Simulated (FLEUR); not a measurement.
**Collinear magnetic orders of 2 ML Fe on Cu(001), 3 substrate layers with FLEUR**

Wanted: the moments of 2 ML Fe on Cu(001), 3 substrate layers and the energy of each order that was tried.

Method: PBE; all-electron FLAPW film, Dirac cores, scalar-relativistic bands, in FLEUR MaX-R8.1.

Report form: the programs' logs are mostly left out.

### 1. Starting point

The cell holds 5 atoms: 3 Cu and 2 Fe. Cell: a = 2.556 Å, b = 2.556 Å, c = 21.153 Å, α = 90.0°, β = 90.0°, γ = 90.0°. Pseudomorphic film on a typed substrate lattice, hard-sphere layer spacings, unrelaxed. Vacuum lies along c.

Coordinates:

```cif
data_structure
_symmetry_space_group_name_H-M 'P 1'
_symmetry_Int_Tables_number 1
_cell_length_a 2.5562
_cell_length_b 2.5562
_cell_length_c 21.1528
_cell_angle_alpha 90.000
_cell_angle_beta 90.000
_cell_angle_gamma 90.000
_cell_volume 138.21
loop_
_atom_site_label
_atom_site_type_symbol
_atom_site_fract_x
_atom_site_fract_y
_atom_site_fract_z
_atom_site_occupancy
Cu1 Cu 0.00000 0.00000 0.33093 1
Cu2 Cu 0.50000 0.50000 0.41638 1
Cu3 Cu 0.00000 0.00000 0.50183 1
Fe4 Fe 0.50000 0.50000 0.58606 1
Fe5 Fe 0.00000 0.00000 0.66907 1
```

The settings of this session are cheaper than careful work needs (see the inputs), so it shows what such settings give, not the properties of the crystal.

### 2. Start 1: ferro ++

The parallel start is the test of whether parallel moments hold.

inpgen writes inp.xml from crystal.txt; cutoffs, mixing, functional, smearing and local orbitals are then set in the file. The k list default-1 (kpts.xml, not shown) is a Γ-centred 10×10×1 mesh; where the ranks do not divide the number of points, some are split in two of half the weight.

inp.xml

```
<?xml version="1.0" encoding="UTF-8" standalone="no"?>
<fleurInput fleurInputVersion="0.39">
   <comment>
      Fe2Cu3
   </comment>
   <calculationSetup>
      <cutoffs Kmax="2.54" Gmax="7.6" GmaxXC="7.6" numbands="0"/>
      <scfLoop itmax="120" minDistance="0.00002" maxIterBroyd="15" imix="Anderson" alpha="0.03" precondParam="0.0" spinf="2.0" sdNocoIR="T"/>
      <coreElectrons ctail="T" frcor="F" kcrel="0" coretail_lmax="0"/>
      <xcFunctional name="pbe" relativisticCorrections="F"/>
      <magnetism jspins="2"/>
      <soc l_soc="F" theta="0.0" phi="0.0" spav="F"/>
      <expertModes spex="0" secvar="F"/>
      <geometryOptimization l_f="F" forcealpha="1.0" forcemix="BFGS" epsdisp="0.00001" epsforce="0.00001"/>
      <ldaU l_linMix="F" mixParam="0.05" spinf="1.0"/>
   </calculationSetup>
   <cell>
      <bzIntegration valenceElectrons="65.0" mode="hist" fermiSmearingEnergy="0.00110248">
         <kPointListSelection listName="default-1"/>
         <xi:include xmlns:xi="http://www.w3.org/2001/XInclude" href="kpts.xml"> </xi:include>
      </bzIntegration>
      <xi:include xmlns:xi="http://www.w3.org/2001/XInclude" href="sym.xml"> </xi:include>
      <filmLattice scale="1.0" dVac="18.9" dTilda="21.4">
         <bravaisMatrixFilm>
            <row-1>    4.8305009121673983     0.0000000000000000</row-1>
            <row-2>    0.0000000000000000     4.8305009121673983</row-2>
         </bravaisMatrixFilm>
         <vacuumEnergyParameters vacuum="1" spinUp="-.25" spinDown="-.25"/>
         <vacuumEnergyParameters vacuum="2" spinUp="-.25" spinDown="-.25"/>
      </filmLattice>
   </cell>
   <atomSpecies>
      <species name="Copper (Cu)" element="Cu" atomicNumber="29">
         <mtSphere radius="2.29" gridPoints="757" logIncrement="0.016"/>
         <atomicCutoffs lmax="8" lnonsphr="6"/>
         <electronConfig flipSpins="F">
            <coreConfig>(1s1/2) (2s1/2) (2p1/2) (2p3/2) (3s1/2) (3p1/2) (3p3/2)</coreConfig>
            <valenceConfig>(4s1/2) (3d3/2) (3d5/2)</valenceConfig>
            <stateOccupation state="(4s1/2)" spinUp="0.500000" spinDown="0.500000"/>
         </electronConfig>
         <energyParameters s="4" p="4" d="3" f="4"/>
      </species>
      <species name="Iron (Fe) 2.801" element="Fe" atomicNumber="26">
         <mtSphere radius="2.26" gridPoints="747" logIncrement="0.016"/>
         <atomicCutoffs lmax="8" lnonsphr="6"/>
         <electronConfig flipSpins="F">
            <coreConfig>(1s1/2) (2s1/2) (2p1/2) (2p3/2)</coreConfig>
            <valenceConfig>(3s1/2) (3p1/2) (3p3/2) (4s1/2) (3d3/2) (3d5/2)</valenceConfig>
            <stateOccupation state="(3d3/2)" spinUp="1.4005" spinDown="0.9995"/>
            <stateOccupation state="(3d5/2)" spinUp="3.0" spinDown="0.6"/>
         </electronConfig>
         <energyParameters s="4" p="4" d="3" f="4"/>
         <lo type="SCLO" l="0" n="3" eDeriv="0"/>
         <lo type="SCLO" l="1" n="3" eDeriv="0"/>
      </species>
   </atomSpecies>
   <atomGroups>
      <atomGroup species="Copper (Cu)">
         <filmPos label="                   1">.0000000000 .0000000000 -6.7583826527</filmPos>
         <force calculate="T" relaxXYZ="TTT"/>
      </atomGroup>
      <atomGroup species="Copper (Cu)">
         <filmPos label="                   2">1.000/2.000 1.000/2.000 -3.3426960441</filmPos>
         <force calculate="T" relaxXYZ="TTT"/>
      </atomGroup>
      <atomGroup species="Copper (Cu)">
         <filmPos label="                   3">.0000000000 .0000000000 .0729905646</filmPos>
         <force calculate="T" relaxXYZ="TTT"/>
      </atomGroup>
      <atomGroup species="Iron (Fe) 2.801">
         <filmPos label="                   4">1.000/2.000 1.000/2.000 3.4401100670</filmPos>
         <force calculate="T" relaxXYZ="TTT"/>
      </atomGroup>
      <atomGroup species="Iron (Fe) 2.801">
         <filmPos label="                   5">.0000000000 .0000000000 6.7583826527</filmPos>
         <force calculate="T" relaxXYZ="TTT"/>
      </atomGroup>
   </atomGroups>
   <output dos="F" band="F" slice="F">
      <bandDOS minEnergy="-.5*Htr" maxEnergy="0.5*Htr" sigma="0.015" storeEVData="T"/>
      <plotting iplot="0" polar="F">
         <plot TwoD="T" vec1="  1.0  0.0  0.0" vec2="  0.0  1.0  0.0" vec3="  0.0  0.0  1.0" zero="  0.0  0.0 -0.5" file="plot"/>
      </plotting>
      <moessbauerParams electricFieldGradient="F" isomerShift="F" coreHyperfine="F" valenceHyperfine="F"/>
   </output>
</fleurInput>
```

crystal.txt

```
Fe2Cu3
&input film=T cartesian=F /
2.55619100000  0.00000000000  0.00000000000
0.00000000000  2.55619100000  0.00000000000
0.00000000000  0.00000000000  1.00000000000
1.8897261246
1.0 1.0 1.0

5
29 0.00000000000  0.00000000000  -6.75838265273
29 0.50000000000  0.50000000000  -3.34269604405
29 0.00000000000  0.00000000000  0.07299056463
26 0.50000000000  0.50000000000  3.44011006705 : 2.801
26 0.00000000000  0.00000000000  6.75838265273 : 2.801

&kpt div1=10 div2=10 div3=1 gamma=T /
```

Started as:

```sh
$ OMP_NUM_THREADS=1 inpgen -f crystal.txt > inpgen.log  # inp.xml is then edited as shown
$ OMP_NUM_THREADS=1 mpirun -n 2 fleur_MPI > fleur.log
```

Run time: 2.2 min. Hardware: 2 MPI ranks of Arm Neoverse N1, shared host; peak memory 0.2 GiB; 4.3 min of CPU time.

Spin moment in the muffin-tin sphere by atom:

| atom | spin moment in the muffin-tin sphere (μB) |
| --- | --- |
| Cu1 | 0.01 |
| Cu2 | 0.00 |
| Cu3 | 0.02 |
| Fe4 | 2.59 |
| Fe5 | 2.76 |

Numbers from this step:

- free energy: -204350.8696 eV
- program's band gap on this mesh (in a metal only a level spacing): 9.49e-4 eV
- magnetization: 5.558 μB
- final state: ferromagnetic

After 55 cycles the largest moment stands at 2.76 μB.

### 3. Order 2, typed as antiferro +-

Reversing part of the moments tests the sign of the couplings between them.

Edit inp.xml of step 2 so:

```diff
@@ -55,2 +55,15 @@
       </species>
+      <species name="Iron (Fe) -2.801" element="Fe" atomicNumber="26">
+         <mtSphere radius="2.26" gridPoints="747" logIncrement="0.016"/>
+         <atomicCutoffs lmax="8" lnonsphr="6"/>
+         <electronConfig flipSpins="F">
+            <coreConfig>(1s1/2) (2s1/2) (2p1/2) (2p3/2)</coreConfig>
+            <valenceConfig>(3s1/2) (3p1/2) (3p3/2) (4s1/2) (3d3/2) (3d5/2)</valenceConfig>
+            <stateOccupation state="(3d3/2)" spinUp="0.9995" spinDown="1.4005"/>
+            <stateOccupation state="(3d5/2)" spinUp="0.6" spinDown="3.0"/>
+         </electronConfig>
+         <energyParameters s="4" p="4" d="3" f="4"/>
+         <lo type="SCLO" l="0" n="3" eDeriv="0"/>
+         <lo type="SCLO" l="1" n="3" eDeriv="0"/>
+      </species>
    </atomSpecies>
@@ -73,3 +86,3 @@
       </atomGroup>
-      <atomGroup species="Iron (Fe) 2.801">
+      <atomGroup species="Iron (Fe) -2.801">
          <filmPos label="                   5">.0000000000 .0000000000 6.7583826527</filmPos>
```

Edit crystal.txt of step 2 so:

```diff
@@ -13,3 +13,3 @@
 26 0.50000000000  0.50000000000  3.44011006705 : 2.801
-26 0.00000000000  0.00000000000  6.75838265273 : 2.801
+26 0.00000000000  0.00000000000  6.75838265273 : -2.801
```

Elapsed: 2.3 min, on 2 MPI ranks; peak memory 0.2 GiB.

Spin moment in the muffin-tin sphere by atom:

| atom | spin moment in the muffin-tin sphere (μB) |
| --- | --- |
| Cu1 | -0.01 |
| Cu2 | -0.01 |
| Cu3 | 0.01 |
| Fe4 | 2.30 |
| Fe5 | -2.53 |

Read from the output:

- free energy: -204350.4494 eV
- program's band gap on this mesh (in a metal only a level spacing): 0.005925 eV
- magnetization: -0.2927 μB
- final state: ferrimagnetic

It lies 210 meV a seeded atom over the first start, and its largest moment is 2.53 μB against 2.76 μB.

### 4. Run 3 (no spin polarisation)

Without spin polarisation no moment can form, so the difference from the other runs is what forming moments gains.

Edit inp.xml of step 3 so:

```diff
@@ -10,3 +10,3 @@
       <xcFunctional name="pbe" relativisticCorrections="F"/>
-      <magnetism jspins="2"/>
+      <magnetism jspins="1"/>
       <soc l_soc="F" theta="0.0" phi="0.0" spav="F"/>
@@ -42,3 +42,3 @@
       </species>
-      <species name="Iron (Fe) 2.801" element="Fe" atomicNumber="26">
+      <species name="Iron (Fe)" element="Fe" atomicNumber="26">
          <mtSphere radius="2.26" gridPoints="747" logIncrement="0.016"/>
@@ -48,17 +48,4 @@
             <valenceConfig>(3s1/2) (3p1/2) (3p3/2) (4s1/2) (3d3/2) (3d5/2)</valenceConfig>
-            <stateOccupation state="(3d3/2)" spinUp="1.4005" spinDown="0.9995"/>
-            <stateOccupation state="(3d5/2)" spinUp="3.0" spinDown="0.6"/>
-         </electronConfig>
-         <energyParameters s="4" p="4" d="3" f="4"/>
-         <lo type="SCLO" l="0" n="3" eDeriv="0"/>
-         <lo type="SCLO" l="1" n="3" eDeriv="0"/>
-      </species>
-      <species name="Iron (Fe) -2.801" element="Fe" atomicNumber="26">
-         <mtSphere radius="2.26" gridPoints="747" logIncrement="0.016"/>
-         <atomicCutoffs lmax="8" lnonsphr="6"/>
-         <electronConfig flipSpins="F">
-            <coreConfig>(1s1/2) (2s1/2) (2p1/2) (2p3/2)</coreConfig>
-            <valenceConfig>(3s1/2) (3p1/2) (3p3/2) (4s1/2) (3d3/2) (3d5/2)</valenceConfig>
-            <stateOccupation state="(3d3/2)" spinUp="0.9995" spinDown="1.4005"/>
-            <stateOccupation state="(3d5/2)" spinUp="0.6" spinDown="3.0"/>
+            <stateOccupation state="(3d3/2)" spinUp="1.200000" spinDown="1.200000"/>
+            <stateOccupation state="(3d5/2)" spinUp="1.800000" spinDown="1.800000"/>
          </electronConfig>
@@ -82,3 +69,3 @@
       </atomGroup>
-      <atomGroup species="Iron (Fe) 2.801">
+      <atomGroup species="Iron (Fe)">
          <filmPos label="                   4">1.000/2.000 1.000/2.000 3.4401100670</filmPos>
@@ -86,3 +73,3 @@
       </atomGroup>
-      <atomGroup species="Iron (Fe) -2.801">
+      <atomGroup species="Iron (Fe)">
          <filmPos label="                   5">.0000000000 .0000000000 6.7583826527</filmPos>
```

Edit crystal.txt of step 3 so:

```diff
@@ -12,4 +12,4 @@
 29 0.00000000000  0.00000000000  0.07299056463
-26 0.50000000000  0.50000000000  3.44011006705 : 2.801
-26 0.00000000000  0.00000000000  6.75838265273 : -2.801
+26 0.50000000000  0.50000000000  3.44011006705
+26 0.00000000000  0.00000000000  6.75838265273
```

The job ended after 79 s (2 MPI ranks; peak memory 0.15 GiB).

Numbers from this step:

```
free energy                                                       : -204349.4194 eV
program's band gap on this mesh (in a metal only a level spacing) : 0.001643 eV
final state                                                       : non-magnetic (no spin polarisation)
```

It lies 725 meV a seeded atom over the first start.

### 5. A faulty input

An input with a fault is tried, to see how the program answers.

Edit inp.xml of step 2 so:

```diff
@@ -7,3 +7,3 @@
       <cutoffs Kmax="2.54" Gmax="7.6" GmaxXC="7.6" numbands="0"/>
-      <scfLoop itmax="120" minDistance="0.00002" maxIterBroyd="15" imix="Anderson" alpha="0.03" precondParam="0.0" spinf="2.0" sdNocoIR="T"/>
+      <scfLoop itmax="50" minDistance="0.00002" maxIterBroyd="15" imix="straight" alpha="0.6" precondParam="0.0" spinf="2.0" sdNocoIR="T"/>
       <coreElectrons ctail="T" frcor="F" kcrel="0" coretail_lmax="0"/>
```

crystal.txt is that of step 2.

Elapsed: 8.7 s, on 2 MPI ranks; peak memory 0.16 GiB.

The run ended with an error.

The program's message: “differ 2: problems with solving dirac equation”

The fault in the input: linear mixing far too strong.

Taking so much of each new density makes the cycles overshoot; a small alpha with Anderson mixing is the cure.

### 6. Ranking

Free energies are divided by the number of seeded atoms.

Orders:

| start | final state | typed order kept | energy over the lowest (meV a seeded atom) | largest sphere moment (μB) | net moment (μB a primitive cell) | mesh matched | CPU time (s) |
| --- | --- | --- | --- | --- | --- | --- | --- |
| ferro ++ | ferromagnetic | yes | 0 | 2.757 | 5.558 | yes | 257.9 |
| antiferro +- | ferrimagnetic | yes | 210.1 | 2.532 | 0.2927 | yes | 273.2 |
| no spin polarisation | non-magnetic | - | 725.1 | 0 | 0 | yes | 157.9 |

### 7. Results

| Quantity | Value |
| --- | --- |
| lowest state found | ferromagnetic (typed ferro ++) |
| largest site spin moment | 2.76 μB |
| next finished state | ferrimagnetic, 210 meV a seeded atom higher |
| energy gained by spin polarisation | 725 meV a seeded atom |

**Reading.** The lowest state found is ferromagnetic, reached from the start ferro ++, with moments up to 2.76 μB. The next finished state costs 210 meV a seeded atom. This is the lowest of 3 finished starts, no proof of the ground state. A substrate of 3 unrelaxed layers is a model; thickness and relaxation can move these numbers.

[Logs and program files are shortened in this print: banners, set-up blocks, solver, clock and traceback lines can be left out without a mark of their own.]

[Logs are printed without paths, hosts, clocks, repeated set-up lines and the standing remarks that a program may print on its own settings, such as how far it seeks lower states.]

[Hosts, paths, dates, database ids (printed as entryN), source tags and the programs' standing remarks are cut or masked in the printed files.]

[Where a cell is said to come from a database of computed structures, the database is the Materials Project.]
